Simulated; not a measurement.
Entries from a set of simulations; values are calculated unless marked as measured.

```
Simulated STM of Al(110)-(1x2)-In, longbridge site
1.0
     8.10000    0.00000    0.00000
     0.00000    2.86378    0.00000
     0.00000    0.00000   24.48624
Al In
10 1
Direct
  0.00000 0.00000 0.34713
  0.50000 0.00000 0.34713
  0.25000 0.50000 0.40561
  0.75000 0.50000 0.40561
  0.00479 0.00000 0.46350
  0.49521 0.00000 0.46350
  0.25000 0.50000 0.52587
  0.75000 0.50000 0.52028
  0.98242 0.00000 0.57805
  0.51758 0.00000 0.57805
  0.25000 0.00000 0.65231
# method: plane-wave DFT, PBEsol, built-in PAW; Tersoff-Hamann images (and 4 further levels or steps)
# program: unnamed code
# settings of one run: cutoff 420 eV, 8×20×1 k-mesh, smearing width 0.05 eV, surface Al(110)-(1x2)-In, longbridge site, biases (-0.1, -0.5, -1, 0.1, 0.5, 1) V, heights (2.5, 4) Å
# cost: 6 runs, 21 min in all on 2 threads of Arm Neoverse N1, shared host (the runs of this entry)
# notes: The program’s warnings: xc potential rough in thin density. Windows of 0.1 eV or less hold few states of the mesh, so their images are sensitive to sampling. The in-plane cell was held at the value typed in, not relaxed. Spin-orbit coupling is left out, which matters for the bands of elements this heavy.
# work function: 3.90 eV
# filled states, sample bias -0.1 V, setpoint the mean density at 4 Å: corrugation 1.5 Å, highest over In
# filled states, sample bias -0.5 V, setpoint the mean density at 4 Å: corrugation 1.6 Å, highest over In
# filled states, sample bias -1 V, setpoint the mean density at 4 Å: corrugation 1.5 Å, highest over In
# empty states, sample bias +0.1 V, setpoint the mean density at 4 Å: corrugation 1.5 Å, highest over In
# empty states, sample bias +0.5 V, setpoint the mean density at 4 Å: corrugation 1.8 Å, highest over In
# empty states, sample bias +1 V, setpoint the mean density at 4 Å: corrugation 1.7 Å, highest over In
```

[Logs are printed without paths, hosts, clocks, repeated set-up lines and the standing remarks that a program may print on its own settings, such as how far it seeks lower states.]

[Hosts, paths, dates, database ids (printed as entryN), source tags and the programs' standing remarks are cut or masked in the printed files.]
